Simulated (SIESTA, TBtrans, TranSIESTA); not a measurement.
# Green-function transport: 11 atomic layers of InP(001), P-terminated, between Ag(100) leads (relaxed at zero bias, lead layers held), part 2 of 4

Which level of theory is enough for the transmission of 11 atomic layers of InP(001), P-terminated, between Ag(100) leads (relaxed at zero bias, lead layers held)? The current runs along the third cell vector; the first and last atoms are layers of the leads.

SIESTA 5.4.2, TranSIESTA 5.4.2 and TBtrans 5.4.2; PBE, numerical atomic orbitals (DZP), PseudoDojo norm-conserving files converted to PSML; other levels are named step by step (the session's first sound run).

So far. Step 2 (Relaxation with the leads held): The path lists 4 of the run's 5 geometries; the energy of the last one is missing from the table. From the first geometry to the last the energy changes by -0.149 eV. Step 3 (One principal layer of the lead): SIESTA lists orbital radii in bohr. The longest on the lead's atoms, 6.90 bohr, is 3.65 Å, so two such orbitals overlap up to 7.30 Å; the nearest atoms of layers two apart are 10.58 Å apart.

## 4. The junction at zero bias

This step: PBE, numerical atomic orbitals (DZP), PseudoDojo norm-conserving files converted to PSML; open system by non-equilibrium Green functions (TranSIESTA 5.4.2).

System of this step: 11 atomic layers of InP(001), P-terminated, between Ag(100) leads as built, then relaxed. The cell holds 37 atoms: 26 Ag, 6 P and 5 In. Cell: a = 4.150 Å, b = 4.150 Å, c = 43.138 Å, α = 90.0°, β = 90.0°, γ = 90.0°. Regions: left electrode layer, 8 atoms (8 Ag); scattering region, 21 atoms (10 Ag, 6 P and 5 In); right electrode layer, 8 atoms (8 Ag). The structure's axis is c.

The scattering region is made self-consistent with the leads attached; the density comes from a contour in the complex plane, and the charge is free to flow in or out.

DEV.fdf

```
SystemLabel DEV
NumberOfAtoms 37
NumberOfSpecies 3
%block ChemicalSpeciesLabel
  1 47 Ag
  2 15 P
  3 49 In
%endblock ChemicalSpeciesLabel
LatticeConstant 1.0 Ang
%block LatticeVectors
  4.150000 0.000000 0.000000
  0.000000 4.150000 0.000000
  0.000000 0.000000 43.138070
%endblock LatticeVectors
AtomicCoordinatesFormat Ang
%block AtomicCoordinatesAndAtomicSpecies
  0.000000 0.000000 1.037500 1
  2.075000 2.075000 1.037500 1
  2.075000 0.000000 3.112500 1
  0.000000 2.075000 3.112500 1
  0.000000 0.000000 5.187500 1
  2.075000 2.075000 5.187500 1
  2.075000 0.000000 7.262500 1
  0.000000 2.075000 7.262500 1
  -0.000000 0.000000 9.327257 1
  2.075000 2.075000 9.313414 1
  2.075000 -0.000000 11.294408 1
  -0.000000 2.075000 11.517834 1
  -0.000000 0.000000 12.956713 2
  2.075000 0.000000 14.521167 3
  2.075000 2.075000 16.022873 2
  0.000000 2.075000 17.519303 3
  0.000000 0.000000 19.021963 2
  2.075000 0.000000 20.531665 3
  2.075000 2.075000 22.041446 2
  -0.000000 2.075000 23.543843 3
  0.000000 0.000000 25.040225 2
  2.075000 0.000000 26.542231 3
  2.075000 2.075000 28.107687 2
  2.075000 0.000000 29.769888 1
  0.000000 2.075000 29.547110 1
  -0.000000 0.000000 31.752005 1
  2.075000 2.075000 31.738611 1
  2.075000 -0.000000 33.806723 1
  0.000000 2.075000 33.809992 1
  0.000000 0.000000 35.875570 1
  2.075000 2.075000 35.875570 1
  2.075000 0.000000 37.950570 1
  0.000000 2.075000 37.950570 1
  0.000000 0.000000 40.025570 1
  2.075000 2.075000 40.025570 1
  2.075000 0.000000 42.100570 1
  0.000000 2.075000 42.100570 1
%endblock AtomicCoordinatesAndAtomicSpecies
XC.Functional GGA
XC.Authors PBE
PAO.BasisSize DZP
PAO.EnergyShift 0.01 Ry
PAO.SplitNorm 0.15
Mesh.Cutoff 300 Ry
ElectronicTemperature 300 K
Spin non-polarized
MaxSCFIterations 200
SCF.MustConverge true
SCF.DM.Tolerance 0.002
SCF.H.Tolerance 0.03 eV
TS.SCF.DM.Tolerance 0.0001
TS.SCF.H.Tolerance 2.205e-04 Ry
SCF.Mixer.Method Pulay
SCF.Mixer.Weight 0.05
SCF.Mixer.History 10
WriteMullikenPop 1
%block kgrid.MonkhorstPack
  6 0 0 0.0
  0 6 0 0.0
  0 0 2 0.0
%endblock kgrid.MonkhorstPack
%block TS.Elecs
  Left
  Right
%endblock TS.Elecs
%block TS.Elec.Left
  HS ELEC.TSHS
  DM-init bulk
  chemical-potential Left
  semi-inf-direction -A3
  electrode-position 1
  bulk true
  Eta 0.0001 eV
  Out-of-core true
  tbt.Out-of-core false
%endblock TS.Elec.Left
%block TS.Elec.Right
  HS ELEC.TSHS
  DM-init bulk
  chemical-potential Right
  semi-inf-direction +A3
  electrode-position end -1
  bulk true
  Eta 0.0001 eV
  Out-of-core true
  tbt.Out-of-core false
%endblock TS.Elec.Right
%block TS.ChemPots
  Left
  Right
%endblock TS.ChemPots
%block TS.ChemPot.Left
  mu V/2
  contour.eq
    begin
      C-Left
      T-Left
    end
%endblock TS.ChemPot.Left
%block TS.Contour.C-Left
  part circle
  from -110.0 eV + V/2 to -10 kT + V/2
  points 40
  method g-legendre
%endblock TS.Contour.C-Left
%block TS.Contour.T-Left
  part tail
  from prev to inf
  points 10
  method g-fermi
%endblock TS.Contour.T-Left
%block TS.ChemPot.Right
  mu -V/2
  contour.eq
    begin
      C-Right
      T-Right
    end
%endblock TS.ChemPot.Right
%block TS.Contour.C-Right
  part circle
  from -110.0 eV - V/2 to -10 kT - V/2
  points 40
  method g-legendre
%endblock TS.Contour.C-Right
%block TS.Contour.T-Right
  part tail
  from prev to inf
  points 10
  method g-fermi
%endblock TS.Contour.T-Right
TS.Elecs.Neglect.Principal true
TS.Contours.Eq.Pole 2.5 eV
%block TS.Contours.nEq
  neq
%endblock TS.Contours.nEq
%block TS.Contour.nEq.neq
  part line
  from -|V|/2 - 5 kT to |V|/2 + 5 kT
  delta 0.02 eV
  method mid-rule
%endblock TS.Contour.nEq.neq
Diag.ParallelOverK true
SaveElectrostaticPotential true
DM.UseSaveDM true
SolutionMethod transiesta
TS.Voltage 0 eV
TS.SCF.dQ.Converge false
TS.Contours.nEq.Eta 0.005 eV
```

On the command line:

```bash
$ OMP_NUM_THREADS=1 mpirun -n 4 siesta DEV.fdf > dzp.scf0.out
```

Log:

```text
[set-up: chosen lines alone; mixer, timer, moment and ruler lines and repeats of a warning are left out throughout]
                           *  WELCOME TO SIESTA  *
reinit: Reading from file DEV.fdf
reinit: System Label: DEV
Semicore shell(s) with  8 electrons included in the valence for Ag
Semicore shell(s) with 10 electrons included in the valence for In
# WARNING: This information might be incomplete!
siesta: System type = bulk
initatomlists: Number of atoms, orbitals, and projectors:     37   662   666
redata: Spin configuration                          = none
redata: Mesh Cutoff                                 =   300.0000 Ry
redata: Max. number of SCF Iter                     =      200
Total number of electrons:   589.000000
siesta: k-grid: Number of k-points = 46
Electrode: Left has very few k-points in the semi-infinite direction, at least 20 is recommended.
ts: Voltage                                         =    0.0000 Volts
ts: Electronic temperature                          =  300.000000 K
ts: Solution method                                 =    BTD
ts:           >> Electrodes <<
ts: >> Left
ts:   Semi-infinite direction for electrode         = negative wrt. E3
ts:   Chemical shift                                =    0.000000 eV
ts:   Electronic temperature                        =  300.000000 K
ts:   Bulk H, S in electrode region                 =    T
ts: >> Right
ts:   Semi-infinite direction for electrode         = positive wrt. E3
ts:   Chemical shift                                =    0.000000 eV
ts:   Electronic temperature                        =  300.000000 K
ts:   Bulk H, S in electrode region                 =    T
ts:            >> Residual contour <<
ts:    Number of poles                              =   16
ts:          >> Equilibrium contour <<
 Left principal cell is perfect!
 Right principal cell is perfect!
Attempting to read DM, EDM from TSDE file... Failed...
Attempting to read DM from file... Failed...
transiesta: Initialization run using siesta
InitMesh: MESH = 48 x 48 x 450 = 1036800
InitMesh: Mesh cutoff (required, used) =   300.000   300.750 Ry
[...]
iscf     Eharris(eV)        E_KS(eV)     FreeEng(eV)     dDmax    Ef(eV) dHmax(eV)
   scf:    1  -114728.091785  -118129.528012  -118129.571020  1.299385 -1.232089495.639229
   scf:    2    27284.531960   -75744.468684   -75744.530334  9.519689  9.474702**********
   scf:    3  -125540.136425  -119412.405434  -119412.442086  9.684689 -0.707706226.968042
   scf:    4  -119769.907763  -119737.742617  -119737.769930  0.129723 -0.782453 33.780343
   scf:    5  -119739.559982  -119744.867099  -119744.889554  0.110680 -0.980659 48.331271
   scf:    6  -119783.234415  -119770.396320  -119770.419369  0.162387 -1.264774 40.962158
   scf:    7  -119829.530086  -119808.145269  -119808.169284  0.414731 -2.318725 20.983226
   scf:    8  -119813.839469  -119811.965430  -119811.987443  0.055414 -2.483570  4.553628
   scf:    9  -119811.402546  -119812.350017  -119812.369608  0.076023 -2.723492  8.454590
   scf:   10  -119812.206978  -119812.279452  -119812.298730  0.001225 -2.726440  8.931777
   scf:   11  -119813.355770  -119813.025492  -119813.047966  0.017480 -2.719581  3.073567
   scf:   12  -119812.929748  -119813.007918  -119813.030188  0.022431 -2.689864  3.842350
   scf:   13  -119812.690850  -119813.051650  -119813.073294  0.019584 -2.702274  3.848367
   scf:   14  -119813.115915  -119813.138814  -119813.161428  0.007504 -2.715974  0.455075
   scf:   15  -119813.147116  -119813.149531  -119813.172051  0.010156 -2.732639  0.925386
   scf:   16  -119813.152151  -119813.150890  -119813.173410  0.001724 -2.732790  0.897565
   scf:   17  -119813.146355  -119813.149118  -119813.171539  0.004142 -2.735880  1.150416
   scf:   18  -119813.154481  -119813.158041  -119813.180603  0.006127 -2.747323  0.254306
   scf:   19  -119813.158794  -119813.158589  -119813.181127  0.000516 -2.747064  0.040580
   scf:   20  -119813.158725  -119813.158673  -119813.181205  0.000823 -2.748595  0.036563
   scf:   21  -119813.158815  -119813.158750  -119813.181286  0.001386 -2.751075  0.016810
SCF Convergence by DM+H criterion
max |DM_out - DM_in|         :     0.0013863517
max |H_out - H_in|      (eV) :     0.0168103741
SCF cycle converged after 21 iterations
[...]
*  WELCOME TO TRANSIESTA  *
[...]
transiesta: Initializing bulk DM in electrodes.
[...]
transiesta: Charge distribution, target =    589.00000
Total charge                  [Q]  :    589.01085
Device                        [D]  :    284.28553
Left                          [E1] :   151.30580
Left                 / device [C1] :     0.71326
Right                         [E2] :   151.30580
Right                / device [C2] :     0.70626
Other                         [O]  :      0.69420
Excess charge                [dQ]  :  1.08499E-02
ts-q:         D        E1        C1        E2        C2         dQ
ts-q:   284.478   151.306     1.076   151.306     0.948  0.807E+00
[...]
iscf     Eharris(eV)        E_KS(eV)     FreeEng(eV)     dDmax    Ef(eV) dHmax(eV)
ts-scf:    1  -142028.301255  -142023.126673  -142023.126673  0.139380 -2.751075 12.182390
[... further lines left out ...]
ts-q:   284.231   151.306     0.757   151.306     0.732  0.267E-01
ts-scf:   15  -142017.061113  -142016.529677  -142016.529677  0.007584 -2.751075  0.305419
ts-q:   284.233   151.306     0.757   151.306     0.735  0.303E-01
ts-scf:   16  -142016.640687  -142016.585250  -142016.585250  0.001252 -2.751075  0.292577
ts-q:   284.217   151.306     0.713   151.306     0.699 -0.657E-01
ts-scf:   17  -142013.922935  -142015.260736  -142015.260736  0.009038 -2.751075  1.117156
ts-q:   284.227   151.306     0.745   151.306     0.722  0.397E-03
ts-scf:   18  -142017.217958  -142016.252273  -142016.252273  0.006523 -2.751075  0.130838
ts-q:   284.228   151.306     0.749   151.306     0.724  0.694E-02
ts-scf:   19  -142016.468651  -142016.360702  -142016.360702  0.000792 -2.751075  0.028956
ts-q:   284.230   151.306     0.749   151.306     0.725  0.985E-02
ts-scf:   20  -142016.370194  -142016.365511  -142016.365511  0.000602 -2.751075  0.009009
ts-q:   284.229   151.306     0.748   151.306     0.725  0.787E-02
ts-scf:   21  -142016.284678  -142016.325074  -142016.325074  0.000234 -2.751075  0.033884
ts-q:   284.230   151.306     0.749   151.306     0.725  0.954E-02
ts-scf:   22  -142016.356154  -142016.340652  -142016.340652  0.000204 -2.751075  0.005645
ts-q:   284.230   151.306     0.749   151.306     0.725  0.101E-01
ts-scf:   23  -142016.331938  -142016.336306  -142016.336306  0.000138 -2.751075  0.008711
ts-q:   284.230   151.306     0.748   151.306     0.725  0.877E-02
ts-scf:   24  -142016.277909  -142016.307088  -142016.307088  0.000144 -2.751075  0.011910
ts-q:   284.230   151.306     0.749   151.306     0.725  0.960E-02
ts-scf:   25  -142016.321625  -142016.314372  -142016.314372  0.000113 -2.751075  0.001464
ts-q:   284.230   151.306     0.749   151.306     0.725  0.958E-02
ts-scf:   26  -142016.311729  -142016.313051  -142016.313051  0.000015 -2.751075  0.001234
SCF Convergence by DM+H criterion
max |DM_out - DM_in|         :     0.0000153579
max |H_out - H_in|      (eV) :     0.0012342057
     Q(TS) - Q(dev)          :     0.0095843735
SCF cycle converged after 26 iterations
[...]
siesta: E_KS(eV) =          -119812.9817
[...]
Max    1.318066    constrained
[...]
Max    1.318066    constrained
[...]
transiesta: Charge distribution, target =    589.00000
Total charge                  [Q]  :    589.00958
Device                        [D]  :    284.22992
Left                          [E1] :   151.30580
Left                 / device [C1] :     0.74876
Right                         [E2] :   151.30580
Right                / device [C2] :     0.72510
Other                         [O]  :      0.69420
Excess charge                [dQ]  :  9.58437E-03
[...]
siesta: Final energy (eV):
siesta:  Band Struct. =  -17220.815223
siesta:       Kinetic =   43560.840317
siesta:       Hartree =  327364.550372
siesta:         Edftu =       0.000000
siesta:       Eso     =       0.000000
siesta:    Ext. field =       0.000000
siesta:         Exch. =  -18341.830906
siesta:         Corr. =   -1095.846620
siesta:     Bulk bias =       0.000000
siesta:   Exch.-corr. =  -19437.677525
siesta:  Ion-electron = -699866.129106
siesta:       Ion-ion =  228565.434269
siesta:       Ekinion =       0.000000
siesta: D3 dispersion =       0.000000
siesta:         Total = -119812.981673
ts:         E-dN  =       0.000000
ts:     Band Stru =   -7382.649982
ts:       Kinetic =   20510.486832
ts:      Ion-elec = -699019.106999
ts:         Total = -142016.313051
siesta:         Fermi =      -2.751075
[...]
WARNING: BASIS_ENTHALPY and BASIS_HARRIS_ENTHALPY files are deprecated. They will be removed in future releases.
[...]
Job completed
Job completed
```

Wall time 11 min (4 MPI ranks of Arm Neoverse V2, shared host); peak memory 1.6 GiB.

Numbers from this step:

```yaml
orbitals: 662
excess_charge_of_the_open_region: 0.00958 e
```

The open region is not held to a fixed charge; it ends 0.0096 electron over neutrality, which is small.

## 5. T(E) at 0 V

This step: PBE, numerical atomic orbitals (DZP), PseudoDojo norm-conserving files converted to PSML; open system by non-equilibrium Green functions (TBtrans 5.4.2).

With the Hamiltonian fixed, the transmission follows on an energy grid along the real axis; no further self-consistency is needed.

TBT.fdf

```
TS.Voltage 0 eV
%block TBT.k
  12 0 0 0.0
  0 12 0 0.0
  0 0 1 0.0
%endblock TBT.k
%block TBT.Contour.line
  from -0.62 eV to 0.62 eV
  delta 0.04 eV
  method mid-rule
%endblock TBT.Contour.line
TBT.T.Bulk true
TBT.DOS.Gf true
TBT.T.Eig 0
TBT.Elecs.Eta 0.0001 eV
%include DEV.fdf
```

On the command line:

```bash
$ OMP_NUM_THREADS=1 mpirun -n 4 tbtrans TBT.fdf > dzp.tbt0.out
```

Log:

```text
[set-up: chosen lines alone; mixer, timer, moment and ruler lines and repeats of a warning are left out throughout]
                           *  WELCOME TO TBtrans  *
reinit: Reading from file TBT.fdf
reinit: System Label: DEV
tbt: Number of transport k-points = 74
tbt: Electronic temperature (reference)             =  300.0000 K
tbt: No applied bias
tbt:           >> Electrodes <<
tbt: >> Left
tbt:   Chemical shift                               =    0.000000 eV
tbt:   Electronic temperature                       =  300.000000 K
tbt:   Electrode self-energy imaginary Eta          =  0.1000E-03 eV
tbt: >> Right
tbt:   Chemical shift                               =    0.000000 eV
tbt:   Electronic temperature                       =  300.000000 K
tbt:   Electrode self-energy imaginary Eta          =  0.1000E-03 eV
ts:              >> TBtrans contour <<
 Left principal cell is perfect!
 Right principal cell is perfect!
Region (21): [A]-device
  [ 9 -- 29 ]
  [ 1 -- 8 ]
  [ 9 -- 14 ]
  [ 30 -- 37 ]
  [ 23 -- 29 ]
Region (4): [TRI] device region
tbt: [memory] sum of electrode and sparse: 13.775 MB
tbt: Estimated file size of DEV.TBT.nc: 5.829 MB
[...]
Currents (ensure entire Fermi function window):
Left -> Right, V [V] / I [A]:  0.00000     V /  0.00000     A
Left -> Right, V [V] / P [W]:  0.00000     V /  0.00000     W
```

Elapsed: 3.3 min, on 4 MPI ranks; peak memory 0.24 GiB.

This step gave:

| Property | Result |
| --- | --- |
| transmission at the Fermi level | 0.01279 |
| open channels of the lead | 1.840 |
| conductance | 0.01305 G₀ |
| conductance per area | 5.87e12 S/m² |

One spin. The transmission by energy, zero at the Fermi level:

| energy (eV) | transmission |
| --- | --- |
| -0.600 | 0.0273 |
| -0.560 | 0.0248 |
| -0.520 | 0.0239 |
| -0.480 | 0.0268 |
| -0.440 | 0.0588 |
| -0.400 | 0.0315 |
| -0.360 | 0.0295 |
| -0.320 | 0.0453 |
| -0.280 | 0.0171 |
| -0.240 | 0.0218 |
| -0.200 | 0.0158 |
| -0.160 | 0.0146 |
| -0.120 | 0.0138 |
| -0.080 | 0.0148 |
| -0.040 | 0.0134 |
| 0.000 | 0.0128 |
| 0.040 | 0.0126 |
| 0.080 | 0.0128 |
| 0.120 | 0.0122 |
| 0.160 | 0.0147 |
| 0.200 | 0.0139 |
| 0.240 | 0.0130 |
| 0.280 | 0.0131 |
| 0.320 | 0.0134 |
| 0.360 | 0.0138 |
| 0.400 | 0.0144 |
| 0.440 | 0.0150 |
| 0.480 | 0.0158 |
| 0.520 | 0.0169 |
| 0.560 | 0.0182 |
| 0.600 | 0.0197 |

At the mean Fermi level; k in fractions of b1, b2. Transmission by k, the first 40 of 74 rows:

| k1 | k2 | weight | t |
| --- | --- | --- | --- |
| -0.4167 | 0 | 0.01389 | 0.03678 |
| -0.3333 | 0 | 0.01389 | 0.03155 |
| -0.25 | 0 | 0.01389 | 0.03619 |
| -0.1667 | 0 | 0.01389 | 0.0238 |
| -0.08333 | 0 | 0.01389 | 0.06296 |
| 0 | 0 | 0.006944 | 0.6316 |
| 0.5 | 0 | 0.006944 | 0.04052 |
| -0.4167 | 0.08333 | 0.01389 | 0.00671 |
| -0.3333 | 0.08333 | 0.01389 | 0.005031 |
| -0.25 | 0.08333 | 0.01389 | 0.01213 |
| -0.1667 | 0.08333 | 0.01389 | 0.01463 |
| -0.08333 | 0.08333 | 0.01389 | 0.001517 |
| 0 | 0.08333 | 0.01389 | 0.06385 |
| 0.08333 | 0.08333 | 0.01389 | 0.001517 |
| 0.1667 | 0.08333 | 0.01389 | 0.01463 |
| 0.25 | 0.08333 | 0.01389 | 0.01213 |
| 0.3333 | 0.08333 | 0.01389 | 0.005031 |
| 0.4167 | 0.08333 | 0.01389 | 0.00671 |
| 0.5 | 0.08333 | 0.01389 | 0.007829 |
| -0.4167 | 0.1667 | 0.01389 | 2.02e-4 |
| -0.3333 | 0.1667 | 0.01389 | 4.21e-4 |
| -0.25 | 0.1667 | 0.01389 | 6.48e-4 |
| -0.1667 | 0.1667 | 0.01389 | 5.42e-4 |
| -0.08333 | 0.1667 | 0.01389 | 0.01458 |
| 0 | 0.1667 | 0.01389 | 0.02393 |
| 0.08333 | 0.1667 | 0.01389 | 0.01458 |
| 0.1667 | 0.1667 | 0.01389 | 5.42e-4 |
| 0.25 | 0.1667 | 0.01389 | 6.48e-4 |
| 0.3333 | 0.1667 | 0.01389 | 4.21e-4 |
| 0.4167 | 0.1667 | 0.01389 | 2.02e-4 |
| 0.5 | 0.1667 | 0.01389 | 5.44e-5 |
| -0.4167 | 0.25 | 0.01389 | 7.00e-5 |
| -0.3333 | 0.25 | 0.01389 | 4.63e-5 |
| -0.25 | 0.25 | 0.01389 | 7.61e-6 |
| -0.1667 | 0.25 | 0.01389 | 6.41e-4 |
| -0.08333 | 0.25 | 0.01389 | 0.01214 |
| 0 | 0.25 | 0.01389 | 0.03626 |
| 0.08333 | 0.25 | 0.01389 | 0.01214 |
| 0.1667 | 0.25 | 0.01389 | 6.41e-4 |
| 0.25 | 0.25 | 0.01389 | 7.61e-6 |

Mulliken DOS an atom, one spin over height of the atomic layer and energy from the Fermi level.

Ten even steps from '_' (0.007 states/eV) to '@' (0.512 states/eV), each cell a mean:
```
::......______________......::::
::......______________......::::
::......______________......::::
::::....______________......::::
::::....______________....::::--
::......______________....::::::
::....________________......::::
::--##..______________..%%--::::
::--##..______________..##--::::
::::::..______________..::::::::
::::==..______________..==::::::
::..::__________________::..::::
::::::________________..::::::::
::..::__________________::::::::
::..::__________________::..::::
::::==....__________....--::::::
::::==....__________....==::::::
::::++..______________..++::::::
::==@@....__________::::@@==--::
::--**....__________....**--::::
::::++....__________....++::::::
..::--....__________....--::::..
```
Columns: height of the atomic layer (Å) from 9.32 to 33.8 (not evenly spaced); rows upwards: energy from the Fermi level (eV) from -0.6 to 0.6.

One spin. Table of open channels of the lead by energy, zero at the Fermi level:

| energy (eV) | open channels of the lead |
| --- | --- |
| -0.600 | 1.67 |
| -0.560 | 1.70 |
| -0.520 | 1.70 |
| -0.480 | 1.76 |
| -0.440 | 1.76 |
| -0.400 | 1.76 |
| -0.360 | 1.81 |
| -0.320 | 1.81 |
| -0.280 | 1.78 |
| -0.240 | 1.78 |
| -0.200 | 1.84 |
| -0.160 | 1.84 |
| -0.120 | 1.84 |
| -0.080 | 1.84 |
| -0.040 | 1.84 |
| 0.000 | 1.84 |
| 0.040 | 1.84 |
| 0.080 | 1.84 |
| 0.120 | 1.78 |
| 0.160 | 1.78 |
| 0.200 | 1.81 |
| 0.240 | 1.87 |
| 0.280 | 1.92 |
| 0.320 | 1.92 |
| 0.360 | 1.98 |
| 0.400 | 1.98 |
| 0.440 | 1.87 |
| 0.480 | 1.87 |
| 0.520 | 1.92 |
| 0.560 | 1.92 |
| 0.600 | 1.92 |

One spin; device region. Density of states, device against energy, zero at the Fermi level; read off at these points:

| energy (eV) | density of states, device (states/eV) |
| --- | --- |
| -0.600 | 1.85 |
| -0.560 | 1.94 |
| -0.520 | 2.29 |
| -0.480 | 2.13 |
| -0.440 | 4.27 |
| -0.400 | 2.42 |
| -0.360 | 2.21 |
| -0.320 | 2.37 |
| -0.280 | 1.86 |
| -0.240 | 2.16 |
| -0.200 | 1.62 |
| -0.160 | 1.66 |
| -0.120 | 1.77 |
| -0.080 | 1.76 |
| -0.040 | 1.59 |
| 0.000 | 1.62 |
| 0.040 | 2.25 |
| 0.080 | 1.71 |
| 0.120 | 1.59 |
| 0.160 | 3.25 |
| 0.200 | 2.44 |
| 0.240 | 1.57 |
| 0.280 | 1.69 |
| 0.320 | 1.77 |
| 0.360 | 1.79 |
| 0.400 | 1.90 |
| 0.440 | 1.48 |
| 0.480 | 1.48 |
| 0.520 | 1.54 |
| 0.560 | 1.57 |
| 0.600 | 1.59 |

The conductance is 0.0131 G0. By hand: With G0 = 2e²/h = 77.48 µS, G = 0.0131 × 77.48 µS = 1.01 µS, a resistance of 989 kΩ a cell. Per area that is a resistance of 0.170 Ω µm². The largest transmission lies at normal incidence, 0.63.

[end of part 2 of 4]

[Logs are printed without paths, hosts, clocks, repeated set-up lines and the standing remarks that a program may print on its own settings, such as how far it seeks lower states.]

[Hosts, paths, dates, database ids (printed as entryN), source tags and the programs' standing remarks are cut or masked in the printed files.]

[The hand estimate by Mott's formula is printed only where it lies within 25 % of the full integral.]
